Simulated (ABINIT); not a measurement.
# CsH3Pb (Pm-3m): from the cell to the phonon bands, part 3 of 4

How does CsH3Pb (Pm-3m) vibrate, and is this structure a minimum?

ABINIT 10.8.3; DFT PBE, scalar-relativistic, plane waves, PseudoDojo norm-conserving pseudopotentials.

So far. Step 8 (Linear response at Γ): The acoustic modes at Γ come out as far as 0.3 cm⁻¹ from zero, where they should vanish, a small numerical error; the Born charges miss their sum rule by 4.7 e, too much: mesh or cutoff is short for the field response. The lowest optical mode is imaginary, 1200i cm⁻¹, an instability at this level and on this k mesh. Step 9 (Zone-centre analysis): The rule moves no optical mode by more than 0.1 cm⁻¹. The relaxed cell has a = 4.762 Å (conventional setting).

The structure was built from a prototype and need not be the compound's stable phase.

In doubt: a PseudoDojo file used here is known to give poor structures and forces, so the values of those runs are not to be relied on.

**10. Phonons on a q mesh**

Linear response treats each wavevector in the unit cell, with no supercell; the 2×2×2 mesh fixes the range of the force constants to be had.

Contents of dfpt_q.abi:

```
ndtset 3

# wavevectors
qpt1 0.5 0.0 0.0
qpt2 0.5 0.5 0.0
qpt3 0.5 0.5 0.5

# displacements
getwfk_filepath "gso_WFK"
getwfq_filepath "gso_WFK"
kptopt 3
nqpt 1
rfphon 1
rfatpol 1 5
rfdir 1 1 1
tolvrs 1.0d-10
prtwf 0

# basis, mesh and filling
ecut 32.0
ngkpt 4 4 4
nshiftk 1
shiftk 0.0 0.0 0.0
istwfk *1
occopt 1
nband 13
nstep 100
diemac 9.0
prtebands 0
prtgsr 0
useylm 1

# cell and atoms
acell 3*1.0 Angstrom
rprim 
    4.761933092 0.0 0.0
    0.0 4.761933092 0.0
    0.0 0.0 4.761933092
ntypat 3
znucl 55 82 1
natom 5
typat 1 2 3 3 3
xred 
    0.0 0.0 0.0
    0.5 0.5 0.5
    0.5 0.5 0.0
    0.5 0.0 0.5
    0.0 0.5 0.5
pp_dirpath "./pseudo"
pseudos "Cs.upf, Pb.upf, H.upf"
```

Launch:

```bash
OMP_NUM_THREADS=1 mpirun -n 4 abinit dfpt_q.abi > dfpt_q.log
```

Numbers of over 12 decimals in the logs are rounded to 6 here.

dfpt_q.abo, the main output file:

```text
[banners, grids, parts of the stress and lines that vanish by symmetry left out]
- input  file    -> dfpt_q.abi
- output file    -> dfpt_q.abo
- root for input  files -> dfpt_qi
[...]
DATASET    1 : space group Pm -3 m (#221); Bravais cP (primitive cubic)
[...]
nfft =      110592          nkpt =          64
[...]
DATASET    2 : space group Pm -3 m (#221); Bravais cP (primitive cubic)
[...]
nfft =      110592          nkpt =          64
[...]
DATASET    3 : space group Pm -3 m (#221); Bravais cP (primitive cubic)
[...]
nfft =      110592          nkpt =          64
[...]
== DATASET  1 ==================================================================
[...]
cutoff_energies: {ecut:  32.0, pawecutdg:  -1.0, }
[...]
Perturbation : displacement of atom   1   along direction   1
[...]
-ETOT  1   2.134269     -9.067E+02 2.322E+00 1.031E+03
 ETOT  2   1.654991     -4.793E-01 8.479E-03 3.201E+01
 ETOT  3   1.650830     -4.161E-03 2.912E-04 2.034E+00
 ETOT  4   1.650226     -6.043E-04 3.534E-05 1.367E+00
 ETOT  5   1.650125     -1.008E-04 3.171E-06 1.175E-01
[...]
At SCF step   14       vres2   =  6.89E-11 < tolvrs=  1.00E-10 =>converged.
[...]
Perturbation : displacement of atom   1   along direction   2
[...]
-ETOT  1   1.179365     -7.768E+02 4.489E+00 3.611E+01
[...]
At SCF step   12       vres2   =  7.06E-11 < tolvrs=  1.00E-10 =>converged.
[...]
Perturbation : displacement of atom   2   along direction   1
[...]
-ETOT  1   10.822056413681     -1.571E+04 2.414E+01 5.288E+04
[...]
At SCF step   17       vres2   =  2.47E-11 < tolvrs=  1.00E-10 =>converged.
[...]
Perturbation : displacement of atom   2   along direction   2
[...]
-ETOT  1   4.165749     -1.540E+04 2.404E+01 4.662E+02
[...]
At SCF step   30       vres2   =  3.17E-11 < tolvrs=  1.00E-10 =>converged.
[...]
Perturbation : displacement of atom   3   along direction   1
[...]
-ETOT  1   1.265315     -8.066E+01 7.606E-01 1.338E+04
[...]
Perturbation : displacement of atom   3   along direction   2
[...]
-ETOT  1  0.521358     -7.979E+01 7.394E-01 1.259E+03
[...]
Perturbation : displacement of atom   3   along direction   3
[...]
-ETOT  1  -3.365737     -8.592E+01 3.446E+00 8.777E+02
[...]
Perturbation : displacement of atom   5   along direction   1
[...]
-ETOT  1   3.870265     -8.030E+01 1.033E+00 1.294E+04
[...]
Perturbation : displacement of atom   5   along direction   2
[...]
-ETOT  1  0.654007     -7.966E+01 2.217E-01 1.327E+03
[...]
Phonon wavevector (reduced coordinates) :  0.50000  0.00000  0.00000
 Phonon energies in Hartree :
[...]
Phonon frequencies in cm-1    :
- -1.124225E+03 -1.124225E+03  3.923558E+01  3.923558E+01  4.047084E+01
-  4.047084E+01  5.539886E+01  6.307965E+01  3.203139E+02  3.203139E+02
-  3.680036E+02  3.680036E+02  3.687292E+02  4.420801E+02  9.749519E+02
[...]
== DATASET  2 ==================================================================
[...]
cutoff_energies: {ecut:  32.0, pawecutdg:  -1.0, }
[...]
Perturbation : displacement of atom   1   along direction   1
[...]
-ETOT  1   1.893521     -8.438E+02 4.141E+00 2.962E+03
[...]
Perturbation : displacement of atom   1   along direction   3
[...]
-ETOT  1   1.126713     -7.723E+02 4.522E+00 1.347E+01
[...]
Perturbation : displacement of atom   2   along direction   1
[...]
-ETOT  1   8.622048     -1.556E+04 2.414E+01 1.165E+04
[...]
Perturbation : displacement of atom   2   along direction   3
[...]
-ETOT  1   4.291553     -1.539E+04 2.409E+01 4.781E+02
[...]
Perturbation : displacement of atom   3   along direction   1
[...]
-ETOT  1  0.686319     -8.046E+01 1.332E+00 3.707E+03
[...]
Perturbation : displacement of atom   3   along direction   3
[...]
-ETOT  1  -3.607722     -8.611E+01 7.467E+00 8.028E+02
[...]
Perturbation : displacement of atom   4   along direction   1
[...]
-ETOT  1   1.154632     -7.999E+01 1.740E-01 5.606E+03
[...]
Perturbation : displacement of atom   4   along direction   2
[...]
-ETOT  1   3.759981     -7.963E+01 1.043E+00 7.049E+03
[...]
Perturbation : displacement of atom   4   along direction   3
[...]
-ETOT  1  0.705930     -7.955E+01 2.294E-01 1.224E+03
[...]
Phonon wavevector (reduced coordinates) :  0.50000  0.50000  0.00000
 Phonon energies in Hartree :
[...]
Phonon frequencies in cm-1    :
- -1.165279E+03  3.180227E+01  3.180227E+01  4.009628E+01  4.429303E+01
-  7.544141E+01  7.544141E+01  2.632909E+02  2.632909E+02  2.669383E+02
-  3.952733E+02  3.952733E+02  5.817058E+02  9.637472E+02  9.733860E+02
[...]
== DATASET  3 ==================================================================
[...]
cutoff_energies: {ecut:  32.0, pawecutdg:  -1.0, }
[...]
Perturbation : displacement of atom   1   along direction   1
[...]
-ETOT  1   1.605491     -8.200E+02 4.364E+00 5.557E+02
[...]
Perturbation : displacement of atom   2   along direction   1
[...]
-ETOT  1   8.819597     -1.550E+04 2.414E+01 7.582E+03
[...]
Perturbation : displacement of atom   3   along direction   1
[...]
-ETOT  1  0.866258     -7.998E+01 2.391E-01 2.867E+03
[...]
At SCF step   14       vres2   =  1.76E-11 < tolvrs=  1.00E-10 =>converged.
[...]
Perturbation : displacement of atom   3   along direction   3
[...]
-ETOT  1   3.770891     -7.932E+01 6.331E-01 5.731E+03
[...]
ETOT 15   2.884525     -4.334E-12 1.053E-14 8.616E-10
 ETOT 16   2.884525      2.018E-12 1.720E-15 2.534E-11
 At SCF step   16       vres2   =  2.53E-11 < tolvrs=  1.00E-10 =>converged.
[...]
Phonon wavevector (reduced coordinates) :  0.50000  0.50000  0.50000
 Phonon energies in Hartree :
[...]
Phonon frequencies in cm-1    :
-  5.016145E+01  5.016145E+01  5.016145E+01  7.140808E+01  7.140808E+01
-  7.140808E+01  2.462268E+02  2.462268E+02  2.462268E+02  4.916121E+02
-  4.916121E+02  4.916121E+02  9.537061E+02  9.726350E+02  9.726350E+02
[...]
strten2     0.0000000000E+00  0.0000000000E+00  0.0000000000E+00
           strten3     0.0000000000E+00  0.0000000000E+00  0.0000000000E+00
================================================================================
```

Run time: 54 min. Hardware: 4 MPI ranks of Intel Xeon at 2.50GHz (Skylake/Cascade Lake), shared host; 3.6 h of CPU time.

This step gave:

```yaml
lowest_mode_on_the_q_mesh_acoustic_ones_at_the_zone_centre_apart: -1200 cm⁻¹
```

Frequencies (cm⁻¹) before the sum rule at the irreducible wavevectors but Γ, which is solved apart; negative means imaginary. Frequencies by wavevector:

```tsv
q (fractions)	star	mode 1	mode 2	mode 3	mode 4	mode 13	mode 14	mode 15
0.5 0 0	3	-1124	-1124	39.24	39.24	368.7	442.1	975
0.5 0.5 0	3	-1165	31.8	31.8	40.1	581.7	963.8	973.4
0.5 0.5 0.5	1	50.16	50.16	50.16	71.41	953.7	972.6	972.6
```

**11. Interpolated phonon bands**

anaddb transforms the dynamical matrices to force constants, with the dipole-dipole part treated apart, and back along the path; points of the mesh come back as solved, but for the sum rule and, in polar crystals, the LO-TO term at Γ; the rest is interpolation.

Contents of anaddb.abi:

```
ddb_filepath "all_DDB"
output_file "anaddb.abo"
outdata_prefix "anaddb"
ifcflag 1
ngqpt 2 2 2
nqshft 1
q1shft 0.0 0.0 0.0
asr 1
chneut 1
dipdip 1
dipquad 0
quadquad 0
enunit 0
eivec 0
nph1l 62
qph1l 
    0.0 5.0d-06 0.0 1.0
    0.0 0.05 0.0 1.0
    0.0 0.1 0.0 1.0
    0.0 0.15 0.0 1.0
    0.0 0.2 0.0 1.0
    0.0 0.25 0.0 1.0
    0.0 0.3 0.0 1.0
    0.0 0.35 0.0 1.0
    0.0 0.4 0.0 1.0
    0.0 0.45 0.0 1.0
    0.0 0.5 0.0 1.0
    0.05 0.5 0.0 1.0
    0.1 0.5 0.0 1.0
    0.15 0.5 0.0 1.0
    0.2 0.5 0.0 1.0
    0.25 0.5 0.0 1.0
    0.3 0.5 0.0 1.0
    0.35 0.5 0.0 1.0
    0.4 0.5 0.0 1.0
    0.45 0.5 0.0 1.0
    0.5 0.5 0.0 1.0
    0.45 0.45 0.0 1.0
    0.4 0.4 0.0 1.0
    0.35 0.35 0.0 1.0
    0.3 0.3 0.0 1.0
    0.25 0.25 0.0 1.0
    0.2 0.2 0.0 1.0
    0.15 0.15 0.0 1.0
    0.1 0.1 0.0 1.0
    0.05 0.05 0.0 1.0
    5.0d-06 5.0d-06 5.0d-06 1.0
    0.05 0.05 0.05 1.0
    0.1 0.1 0.1 1.0
    0.15 0.15 0.15 1.0
    0.2 0.2 0.2 1.0
    0.25 0.25 0.25 1.0
    0.3 0.3 0.3 1.0
    0.35 0.35 0.35 1.0
    0.4 0.4 0.4 1.0
    0.45 0.45 0.45 1.0
    0.5 0.5 0.5 1.0
    0.45 0.5 0.45 1.0
    0.4 0.5 0.4 1.0
    0.35 0.5 0.35 1.0
    0.3 0.5 0.3 1.0
    0.25 0.5 0.25 1.0
    0.2 0.5 0.2 1.0
    0.15 0.5 0.15 1.0
    0.1 0.5 0.1 1.0
    0.05 0.5 0.05 1.0
    0.0 0.5 0.0 1.0
    0.5 0.5 0.5 1.0
    0.5 0.5 0.45 1.0
    0.5 0.5 0.4 1.0
    0.5 0.5 0.35 1.0
    0.5 0.5 0.3 1.0
    0.5 0.5 0.25 1.0
    0.5 0.5 0.2 1.0
    0.5 0.5 0.15 1.0
    0.5 0.5 0.1 1.0
    0.5 0.5 0.05 1.0
    0.5 0.5 0.0 1.0
```

Contents of mrgddb.in:

```
all_DDB
merged
4
dfpt_gammao_DS2_DDB
dfpt_qo_DS1_DDB
dfpt_qo_DS2_DDB
dfpt_qo_DS3_DDB
```

Launch:

```bash
mrgddb < mrgddb.in > mrgddb.log
OMP_NUM_THREADS=1 anaddb anaddb.abi > anaddb.log
```

anaddb.abo, the main output file:

```text
[banners, grids, parts of the stress and lines that vanish by symmetry left out]
-outvars_anaddb: echo values of input variables ----------------------

 Flags :
[...]
Dielectric Tensor and Effective Charges
[...]
Effective charge tensors after
[...]
Phonon wavevector (reduced coordinates) :  0.00000  0.00001  0.00000
 Phonon energies in Hartree :
[...]
Phonon frequencies in cm-1    :
- -1.199862E+03 -1.199862E+03 -1.203189E+02  0.000000E+00  0.000000E+00
-  0.000000E+00  5.333356E+01  5.333356E+01  1.127770E+02  1.782830E+02
-  1.782830E+02  1.782830E+02  3.367840E+02  3.367840E+02  5.160080E+02
[...]
Phonon wavevector (reduced coordinates) :  0.00000  0.05000  0.00000
 Phonon energies in Hartree :
[...]
Phonon frequencies in cm-1    :
- -1.198085E+03 -1.198085E+03 -8.330852E+01  5.177456E+00  5.177456E+00
-  1.203348E+01  5.320421E+01  5.320421E+01  1.434051E+02  1.830083E+02
-  1.830083E+02  1.852996E+02  3.376519E+02  3.376519E+02  5.220195E+02
[...]
Phonon wavevector (reduced coordinates) :  0.00000  0.10000  0.00000
 Phonon energies in Hartree :
[...]
Phonon frequencies in cm-1    :
- -1.192908E+03 -1.192908E+03 -2.862073E+01  1.018833E+01  1.018833E+01
-  2.785346E+01  5.280829E+01  5.280829E+01  1.960812E+02  1.960812E+02
-  2.043011E+02  2.340360E+02  3.401503E+02  3.401503E+02  5.428713E+02
[...]
Phonon wavevector (reduced coordinates) :  0.00000  0.15000  0.00000
 Phonon energies in Hartree :
[...]
Phonon frequencies in cm-1    :
- -1.184786E+03 -1.184786E+03  1.493311E+01  1.493311E+01  1.810707E+01
-  4.306781E+01  5.213316E+01  5.213316E+01  2.148735E+02  2.148735E+02
-  2.307978E+02  3.194655E+02  3.439783E+02  3.439783E+02  5.861386E+02
[...]
Phonon wavevector (reduced coordinates) :  0.00000  0.20000  0.00000
 Phonon energies in Hartree :
[...]
Phonon frequencies in cm-1    :
- -1.174447E+03 -1.174447E+03  1.937344E+01  1.937344E+01  3.022096E+01
-  5.042897E+01  5.117460E+01  5.117460E+01  2.364597E+02  2.364597E+02
[...]
Phonon wavevector (reduced coordinates) :  0.00000  0.25000  0.00000
 Phonon energies in Hartree :
[...]
Phonon frequencies in cm-1    :
[...]
Phonon wavevector (reduced coordinates) :  0.00000  0.30000  0.00000
 Phonon energies in Hartree :
[...]
Phonon frequencies in cm-1    :
[...]
Phonon wavevector (reduced coordinates) :  0.00000  0.35000  0.00000
 Phonon energies in Hartree :
[...]
Phonon frequencies in cm-1    :
[...]
Phonon wavevector (reduced coordinates) :  0.00000  0.40000  0.00000
 Phonon energies in Hartree :
[...]
Phonon frequencies in cm-1    :
[...]
Phonon wavevector (reduced coordinates) :  0.00000  0.45000  0.00000
 Phonon energies in Hartree :
[...]
Phonon frequencies in cm-1    :
[...]
Phonon wavevector (reduced coordinates) :  0.00000  0.50000  0.00000
 Phonon energies in Hartree :
[...]
Phonon frequencies in cm-1    :
[...]
Phonon wavevector (reduced coordinates) :  0.05000  0.50000  0.00000
 Phonon energies in Hartree :
[...]
Phonon frequencies in cm-1    :
[...]
Phonon wavevector (reduced coordinates) :  0.10000  0.50000  0.00000
 Phonon energies in Hartree :
[...]
Phonon frequencies in cm-1    :
[...]
Phonon wavevector (reduced coordinates) :  0.15000  0.50000  0.00000
 Phonon energies in Hartree :
[...]
Phonon frequencies in cm-1    :
[...]
Phonon frequencies in cm-1    :
[...]
Phonon wavevector (reduced coordinates) :  0.25000  0.25000  0.25000
 Phonon energies in Hartree :
[...]
Phonon frequencies in cm-1    :
[...]
-  6.048660E+01  8.955249E+01  8.955249E+01  2.620838E+02  3.103806E+02
-  3.103806E+02  3.885906E+02  4.398279E+02  4.398279E+02  5.160211E+02
  Phonon wavevector (reduced coordinates) :  0.30000  0.30000  0.30000
 Phonon energies in Hartree :
[...]
Phonon frequencies in cm-1    :
- -1.999590E+02 -1.999590E+02  2.578278E+01  5.087790E+01  5.087790E+01
-  6.569464E+01  1.557364E+02  1.557364E+02  2.640667E+02  3.697993E+02
-  3.697993E+02  4.784991E+02  4.905616E+02  4.905616E+02  6.018385E+02
  Phonon wavevector (reduced coordinates) :  0.35000  0.35000  0.35000
 Phonon energies in Hartree :
[...]
Phonon frequencies in cm-1    :
- -1.872115E+01 -1.872115E+01  3.599168E+01  5.453091E+01  5.453091E+01
[...]
Phonon wavevector (reduced coordinates) :  0.40000  0.40000  0.40000
 Phonon energies in Hartree :
[...]
Phonon frequencies in cm-1    :
[...]
Phonon wavevector (reduced coordinates) :  0.45000  0.45000  0.45000
 Phonon energies in Hartree :
[...]
Phonon frequencies in cm-1    :
[...]
Phonon wavevector (reduced coordinates) :  0.50000  0.50000  0.50000
 Phonon energies in Hartree :
[...]
Phonon wavevector (reduced coordinates) :  0.50000  0.50000  0.05000
 Phonon energies in Hartree :
[...]
Phonon frequencies in cm-1    :
[...]
Phonon wavevector (reduced coordinates) :  0.50000  0.50000  0.00000
 Phonon energies in Hartree :
[...]
Phonon frequencies in cm-1    :
[...]
-  7.544095E+01  7.544095E+01  2.632654E+02  2.632654E+02  2.669130E+02
-  3.952562E+02  3.952562E+02  5.816942E+02  9.637418E+02  9.733808E+02
-
```

Wall time 13 s (1 thread).

This step gave:

- lowest frequency on the path: -1200 cm⁻¹

Anaddb, dipole-dipole term. The phonon branches at the labelled points (cm⁻¹):

```tsv
point	branch 1	branch 2	branch 3	branch 4	branch 12	branch 13	branch 14	branch 15
Γ	-1200	-1200	-120	0	178	337	337	516
halfway	-1163	-1163	24	24	354	354	404	736
X	-1124	-1124	39	39	368	369	442	975
halfway	-1145	-427	23	40	359	382	529	962
M	-1165	32	32	40	395	582	964	973
halfway	-1154	-643	29	31	367	394	455	604
Γ	-1200	-1200	-120	0	178	337	337	516
halfway	-578	-578	-21	48	389	440	440	516
R	50	50	50	71	492	954	973	973
halfway	-502	-370	29	46	412	470	503	958
X	-1124	-1124	39	39	368	369	442	975
jump to R	50	50	50	71	492	954	973	973
halfway	-460	41	41	46	448	538	959	973
M	-1165	32	32	40	395	582	964	973
```

The path dips to 1200i cm⁻¹.

(Part 3 of 4 ends here.)

[Host names and launcher messages were left out of these logs when they were recorded.]

[Logs are printed without paths, hosts, clocks, repeated set-up lines and the standing remarks that a program may print on its own settings, such as how far it seeks lower states.]

[Hosts, paths, dates, database ids (printed as entryN), source tags and the programs' standing remarks are cut or masked in the printed files.]
